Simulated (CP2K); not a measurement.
# Core excitations of phenol

Aim: the absorption lines of gas-phase phenol (O K edge), atom by atom, and how they depend on functional, basis and the core-level correction.

Calculated with CP2K 2026.2; linear-response TDDFT with core-valence separation, all-electron GAPW.

Report form: the programs' logs are mostly left out.

### 1. Set-up

Bond lengths: O1–C2 1.364 Å, C2–C3 1.390 Å, C3–C4 1.395 Å, C4–C5 1.395 Å, C5–C6 1.396 Å, C2–C7 1.392 Å, C6–C7 1.396 Å, O1–H8 0.971 Å, C3–H9 1.086 Å, C4–H10 1.087 Å, C5–H11 1.087 Å, C6–H12 1.087 Å, C7–H13 1.085 Å. Angles: O1–C2–C3 117.8°, O1–C2–C7 121.4°, C3–C2–C7 120.9°, C2–O1–H8 108.5°, C2–C3–C4 119.7°, C2–C3–H9 120.0°, C4–C3–H9 120.3°, C3–C4–C5 119.9°, C3–C4–H10 119.9°, C5–C4–H10 120.1°, C4–C5–C6 120.0°, C4–C5–H11 119.9°, C6–C5–H11 120.0°, C5–C6–C7 120.1°.

### 2. Relaxing the start structure

The start structure is a rough guess, built from the bonding pattern.

The input, run.inp:

```
&GLOBAL
  PROJECT mol
  RUN_TYPE GEO_OPT
  PRINT_LEVEL LOW
  PREFERRED_DIAG_LIBRARY SCALAPACK
&END GLOBAL
&MOTION
  &GEO_OPT
    OPTIMIZER BFGS
    MAX_ITER 60
    MAX_FORCE 6.0E-4
    MAX_DR 6.0E-3
    RMS_DR 3.0E-3
  &END GEO_OPT
&END MOTION
&FORCE_EVAL
  &DFT
    BASIS_SET_FILE_NAME BASIS_MOLOPT_UZH
    POTENTIAL_FILE_NAME POTENTIAL_UZH
    CHARGE 0
    &MGRID
      CUTOFF 320
      REL_CUTOFF 40
    &END MGRID
    &SCF
      EPS_SCF 1.0E-6
      MAX_SCF 60
    &END SCF
    &XC
      &XC_FUNCTIONAL PBE
      &END XC_FUNCTIONAL
    &END XC
  &END DFT
  &SUBSYS
    &CELL
      ABC 13 13 13
      PERIODIC XYZ
    &END CELL
    &TOPOLOGY
      &CENTER_COORDINATES
      &END CENTER_COORDINATES
    &END TOPOLOGY
    &COORD
      O     2.438300   -0.394200   -0.341700
      C     1.101900   -0.192000   -0.160600
      C     0.234200   -1.204000   -0.555900
      C    -1.140500   -1.038900   -0.388900
      C    -1.637600    0.137800    0.172500
      C    -0.759900    1.149200    0.566800
      C     0.616500    0.985900    0.400500
      H     2.914000    0.389600   -0.022300
      H     0.627600   -2.117500   -0.992300
      H    -1.822500   -1.827100   -0.696300
      H    -2.709100    0.266400    0.302700
      H    -1.150000    2.064700    1.003900
      H     1.287100    1.780200    0.711500
    &END COORD
    &KIND O
      BASIS_SET TZV2P-MOLOPT-PBE-GTH-q6
      POTENTIAL GTH-PBE-q6
    &END KIND
    &KIND C
      BASIS_SET TZV2P-MOLOPT-PBE-GTH-q4
      POTENTIAL GTH-PBE-q4
    &END KIND
    &KIND H
      BASIS_SET TZV2P-MOLOPT-PBE-GTH-q1
      POTENTIAL GTH-PBE-q1
    &END KIND
  &END SUBSYS
&END FORCE_EVAL
```

Run with:

```sh
$ OMP_NUM_THREADS=4 cp2k.psmp -i run.inp -o run.out
```

Run time: 81 s. Hardware: 4 threads of Arm Neoverse V2, shared host; peak memory 1.3 GiB; 3.2 min of CPU time.

The optimisation converged. Bond lengths (Å): O1–C2 1.379, C2–C3 1.400, C2–C7 1.400, C3–C4 1.396, C4–C5 1.400, C5–C6 1.398, C6–C7 1.397, O–H 0.973, C–H 1.089 to 1.092.

### 3. O K edge, PBEh(45%), aug-cc-pVDZ

One atom of each bonding pattern is excited: O1 (bonded to C and H).

The input, run.inp:

```
&GLOBAL
  PROJECT mol
  RUN_TYPE ENERGY
  PRINT_LEVEL LOW
  PREFERRED_DIAG_LIBRARY SCALAPACK
&END GLOBAL
&FORCE_EVAL
  &DFT
    BASIS_SET_FILE_NAME EMSL_BASIS_SETS
    POTENTIAL_FILE_NAME POTENTIAL
    AUTO_BASIS RI_XAS MEDIUM
    CHARGE 0
    &MGRID
      CUTOFF 300
      REL_CUTOFF 50
      NGRIDS 5
    &END MGRID
    &QS
      METHOD GAPW
    &END QS
    &POISSON
      PERIODIC NONE
      PSOLVER WAVELET
    &END POISSON
    &SCF
      SCF_GUESS ATOMIC
      EPS_SCF 1.0E-07
      MAX_SCF 60
    &END SCF
    &XC
      &XC_FUNCTIONAL
        &HYB_GGA_XC_PBEH
          _BETA 0.45
        &END HYB_GGA_XC_PBEH
      &END XC_FUNCTIONAL
      &HF
        FRACTION 0.45
        &MEMORY
          MAX_MEMORY 6000
        &END MEMORY
      &END HF
    &END XC
    &XAS_TDP
      &DONOR_STATES
        DEFINE_EXCITED BY_INDEX
        ATOM_LIST 1
        STATE_TYPES 1s
        N_SEARCH 7
        LOCALIZE
      &END DONOR_STATES
      TAMM_DANCOFF T
      N_EXCITED 30
      GRID O 150 200
      &KERNEL
        RI_REGION 3
        &XC_FUNCTIONAL
          &HYB_GGA_XC_PBEH
            _BETA 0.45
          &END HYB_GGA_XC_PBEH
        &END XC_FUNCTIONAL
        &EXACT_EXCHANGE
          FRACTION 0.45
        &END EXACT_EXCHANGE
      &END KERNEL
    &END XAS_TDP
    &LOCALIZE
    &END LOCALIZE
  &END DFT
  &SUBSYS
    &CELL
      ABC 14 14 14
      PERIODIC NONE
    &END CELL
    &TOPOLOGY
      &CENTER_COORDINATES
      &END CENTER_COORDINATES
    &END TOPOLOGY
    &COORD
      O     2.455066   -0.393428   -0.355547
      C     1.105488   -0.188390   -0.162803
      C     0.232012   -1.209105   -0.557007
      C    -1.142463   -1.037197   -0.385478
      C    -1.653354    0.138858    0.175897
      C    -0.771582    1.149028    0.569868
      C     0.606365    0.990063    0.403889
      H     2.933232    0.387361   -0.025623
      H     0.640781   -2.119669   -0.993709
      H    -1.821022   -1.832257   -0.695462
      H    -2.727173    0.264883    0.305460
      H    -1.153351    2.070305    1.009710
      H     1.296001    1.779547    0.710805
    &END COORD
    &KIND O
      BASIS_SET aug-cc-pVDZ
      POTENTIAL ALL
    &END KIND
    &KIND C
      BASIS_SET aug-cc-pVDZ
      POTENTIAL ALL
    &END KIND
    &KIND H
      BASIS_SET aug-cc-pVDZ
      POTENTIAL ALL
    &END KIND
  &END SUBSYS
&END FORCE_EVAL
```

The job ended after 58 s (4 threads; peak memory 2.7 GiB; 2.7 min of CPU time).

215 basis functions. The leading line of an atom is its first one with 35 % of the strongest within 2.5 eV of its lowest line over the strength cut. The first lines with a strength over 0.0015, states within 0.01 eV together:

```
                  atom  energy (eV)  states  strength, one atom
O1 (bonded to C and H)       530.80       1              0.0192
                             531.55       1              0.0101
                             532.96       1              0.0077
                             533.02       1              0.0056
                             533.53       1              0.0122
                             533.71       1              0.0050
                             533.97       1              0.0039
```

On this uncorrected scale the thresholds (GW2X ionisation energy less its shift, from the run below) lie at O1 534.0 eV; lines above them are discretised continuum.

Broadened with Gaussians of full width 0.5 eV, alike atoms added (oscillator strength per eV; rows of zeros left out):

```
E (eV)    sum
530.25  0.001
530.50  0.013
530.75  0.035
531.00  0.024
531.25  0.011
531.50  0.019
531.75  0.012
532.00  0.002
532.50  0.002
532.75  0.014
533.00  0.026
533.25  0.022
533.50  0.031
533.75  0.032
534.00  0.026
534.25  0.013
534.50  0.005
534.75  0.008
535.00  0.024
535.25  0.025
535.50  0.008
535.75  0.005
536.00  0.008
536.25  0.012
536.50  0.013
536.75  0.007
537.00  0.008
537.25  0.016
537.50  0.012
537.75  0.004
538.00  0.001
```

### 4. GW2X correction, O K edge

Changed: GW2X switched on. The orbitals of the earlier run with this functional and basis are copied in, so most of the SCF is skipped.

run.inp, as its differences from that of step 3:

```diff
@@ -25,3 +25,3 @@
     &SCF
-      SCF_GUESS ATOMIC
+      SCF_GUESS RESTART
       EPS_SCF 1.0E-07
@@ -64,2 +64,4 @@
       &END KERNEL
+      &GW2X
+      &END GW2X
     &END XAS_TDP
```

Run time: 18 s. Hardware: 4 threads; peak memory 2.8 GiB; 51 s of CPU time.

The closing ENERGY line (-305.585 Ha) differs from the SCF total energy (-307.178 Ha); it is printed after the GW2X step and isn't used here.

Against PBEh(45%) in aug-cc-pVDZ, the leading line moves by +5.29 eV, to 536.09 eV.

```
atom  GW2X shift (eV)  core ionisation energy (eV)  leading line (eV)  term value (eV)
  O1             5.29                       539.28             536.09             3.19
```

### 5. Another functional, O K edge

Changed: functional from PBEh(45%) to PBEh(60%).

run.inp, as its differences from that of step 3:

```diff
@@ -32,3 +32,3 @@
         &HYB_GGA_XC_PBEH
-          _BETA 0.45
+          _BETA 0.60
         &END HYB_GGA_XC_PBEH
@@ -36,3 +36,3 @@
       &HF
-        FRACTION 0.45
+        FRACTION 0.6
         &MEMORY
@@ -57,3 +57,3 @@
           &HYB_GGA_XC_PBEH
-            _BETA 0.45
+            _BETA 0.60
           &END HYB_GGA_XC_PBEH
@@ -61,3 +61,3 @@
         &EXACT_EXCHANGE
-          FRACTION 0.45
+          FRACTION 0.6
         &END EXACT_EXCHANGE
```

The job ended after 60 s (4 threads; peak memory 2.7 GiB; 2.8 min of CPU time).

Against PBEh(45%) in aug-cc-pVDZ, the leading line moves by +6.11 eV, to 536.91 eV; the strength of O1's goes from 0.0192 to 0.0273. The next line of O1 over the strength cut lies 1.38 eV higher, against 0.75.

### 6. GW2X on another functional, O K edge

Changed: functional from PBEh(45%) to PBEh(60%) and GW2X switched on. The orbitals of the earlier run with this functional and basis are copied in, so most of the SCF is skipped.

run.inp, as its differences from that of step 3:

```diff
@@ -25,3 +25,3 @@
     &SCF
-      SCF_GUESS ATOMIC
+      SCF_GUESS RESTART
       EPS_SCF 1.0E-07
@@ -32,3 +32,3 @@
         &HYB_GGA_XC_PBEH
-          _BETA 0.45
+          _BETA 0.60
         &END HYB_GGA_XC_PBEH
@@ -36,3 +36,3 @@
       &HF
-        FRACTION 0.45
+        FRACTION 0.6
         &MEMORY
@@ -57,3 +57,3 @@
           &HYB_GGA_XC_PBEH
-            _BETA 0.45
+            _BETA 0.60
           &END HYB_GGA_XC_PBEH
@@ -61,5 +61,7 @@
         &EXACT_EXCHANGE
-          FRACTION 0.45
+          FRACTION 0.6
         &END EXACT_EXCHANGE
       &END KERNEL
+      &GW2X
+      &END GW2X
     &END XAS_TDP
```

It took 18 s on 4 threads; peak memory 2.8 GiB; 51 s of CPU time.

The closing ENERGY line (-305.591 Ha) differs from the SCF total energy (-307.199 Ha); it is printed after the GW2X step and isn't used here.

Against PBEh(45%) in aug-cc-pVDZ, the leading line moves by +4.06 eV, to 534.86 eV. The next line of O1 over the strength cut lies 1.38 eV higher, against 0.75.

```
atom  GW2X shift (eV)  core ionisation energy (eV)  leading line (eV)  term value (eV)
  O1            -2.05                       539.35             534.86             4.49
```

### 7. Another basis, O K edge

Changed: basis from aug-cc-pVDZ to aug-pc-1.

run.inp, as its differences from that of step 3:

```diff
@@ -93,3 +93,3 @@
     &KIND O
-      BASIS_SET aug-cc-pVDZ
+      BASIS_SET aug-pc-1
       POTENTIAL ALL
@@ -97,3 +97,3 @@
     &KIND C
-      BASIS_SET aug-cc-pVDZ
+      BASIS_SET aug-pc-1
       POTENTIAL ALL
@@ -101,3 +101,3 @@
     &KIND H
-      BASIS_SET aug-cc-pVDZ
+      BASIS_SET aug-pc-1
       POTENTIAL ALL
```

Run time: 54 s. Hardware: 4 threads; peak memory 2.8 GiB; 2.5 min of CPU time.

Against PBEh(45%) in aug-cc-pVDZ, the leading line moves by -0.56 eV, to 530.24 eV.

```
                  atom  energy (eV)  states  strength, one atom
O1 (bonded to C and H)       530.24       1              0.0197
                             530.99       1              0.0105
                             532.37       1              0.0066
                             532.40       1              0.0064
```

### 8. A changed run, O K edge

In this try the input is made faulty on purpose, to show what that does.

run.inp, as its differences from that of step 3:

```diff
@@ -27,3 +27,3 @@
       EPS_SCF 1.0E-07
-      MAX_SCF 60
+      MAX_SCF 3
     &END SCF
```

Wall time 18 s (4 threads); peak memory 2.6 GiB.

The fault put into the input: the SCF is cut at three steps.

### 9. The O K edge level by level

```
           level  exact exchange (%)  O1 (eV)
       PBEh(45%)                  45   530.80
       PBEh(60%)                  60   536.91
PBEh(45%) + GW2X                  45   536.09
PBEh(60%) + GW2X                  60   534.86
```

Leading lines.

### 10. Outcome

* O 1s ionisation energy, PBEh(45%) + GW2X: O1 539.28 eV
* O K edge, leading lines, PBEh(45%) + GW2X: O1 536.09 eV

With GW2X the ionisation energy of O1 follows the functional less (539.28 and 539.35 eV) than the term value does (3.19 and 4.49 eV). At the O K edge the leading line of O1 moves from 530.8 eV (PBEh(45%)) to 536.9 eV (PBEh(60%)); with GW2X it lies at 536.1 eV (PBEh(45%)) and 534.9 eV (PBEh(60%)). Lines are vertical, at one geometry, with no vibrational structure. GW2X ionisation energies and lines can be off by 1 to 2 eV either way, and a good line position may hide errors that cancel. These values hold no scalar relativity, about 0.4 eV for O 1s. Rydberg lines, and the discretised continuum above threshold, depend on the basis and the box.

[Logs are printed without paths, hosts, clocks, repeated set-up lines and the standing remarks that a program may print on its own settings, such as how far it seeks lower states.]

[Hosts, paths, dates, database ids (printed as entryN), source tags and the programs' standing remarks are cut or masked in the printed files.]
